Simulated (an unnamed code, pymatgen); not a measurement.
## What cell gives these lines?

A single-phase powder gives the lines below with Cu Kα (mean) X-rays, λ = 1.54184 Å. It contains K and F.

Simulated with pymatgen: kinematic powder X-ray diffraction, neutral independent atoms without anomalous dispersion, Lorentz-polarisation factor of an unpolarised beam without monochromator; no thermal factor. Listed are lines of intensity 1 or more between 5° and 45°.

| 2θ (°) | I |
| --- | --- |
| 9.142 | 100.0 |
| 15.868 | 16.6 |
| 18.343 | 40.1 |
| 24.345 | 42.5 |
| 25.921 | 32.0 |
| 27.665 | 7.8 |
| 30.538 | 26.3 |
| 33.398 | 18.3 |
| 34.595 | 9.0 |
| 37.082 | 44.9 |
| 37.178 | 13.0 |
| 41.672 | 40.1 |
| 44.858 | 1.2 |

Find the lattice, the cell and the symmetry.

The lines index on hexagonal axes, where 1/d² = 4(h² + hk + k²)/(3a²) + l²/c². Least squares over the listed lines gives 4/(3a²) = 0.010687 and 1/c² = 0.073950 Å⁻².

| 2θ (°) | 1/d² obs | hkl | 1/d² calc |
| --- | --- | --- | --- |
| 9.142 | 0.01069 | 100 | 0.01069 |
| 15.868 | 0.03206 | 110 | 0.03206 |
| 18.343 | 0.04275 | 200 | 0.04275 |
| 24.345 | 0.07481 | 210 | 0.07481 |
| 25.921 | 0.08464 | 101 | 0.08464 |
| 27.665 | 0.09618 | 300 | 0.09618 |
| 30.538 | 0.11669 | 201 | 0.11670 |
| 33.398 | 0.13893 | 310 | 0.13893 |
| 34.595 | 0.14875 | 211 | 0.14876 |
| 37.082 | 0.17013 | 301 | 0.17013 |
| 37.178 | 0.17098 | 400 | 0.17099 |
| 41.672 | 0.21288 | 311 | 0.21288 |
| 44.858 | 0.24494 | 401 | 0.24494 |

Cell: a = 11.1699 Å, c = 3.6773 Å; volume 397.3 Å³.

In the true structure no condition holds for general hkl: the lattice is primitive. Further conditions: hhl: l=2n (conditions on zones mark glide planes, those on rows screw axes). Absences alone leave P31c, P-31c, P6_3mc, P-62c and P6_3/mmc; intensities must choose among them.

The lines alone don't give the cell's content. In the model, 2 formula units of K3F fill the cell, 49.7 Å³ a site, density 1.14 g/cm³.

The pattern was computed from this structure, K3F, P6_3/mmc (no. 194):

| site | atom | x | y | z |
| --- | --- | --- | --- | --- |
| 6h | K | 0.2287 | 0.4574 | 1/4 |
| 2d | F | 1/3 | 2/3 | 3/4 |

A made-up structure: cell and coordinates come from a r2SCAN relaxation of a made-up starting structure.

Run times and hardware (K3F), all on 4 threads of Intel Xeon Platinum 8581C at 2.10GHz (Emerald Rapids), shared host:

| program | run | level | atoms | k-mesh | cutoff | wall time |
| --- | --- | --- | --- | --- | --- | --- |
| pymatgen | X-ray powder pattern | – | – | – | – | 1.5 s |
| unnamed code | cell relaxation | r2SCAN | 8 | 4×4×4 | 500 eV | 2.5 min |

[A formula made up here can match a known compound.]
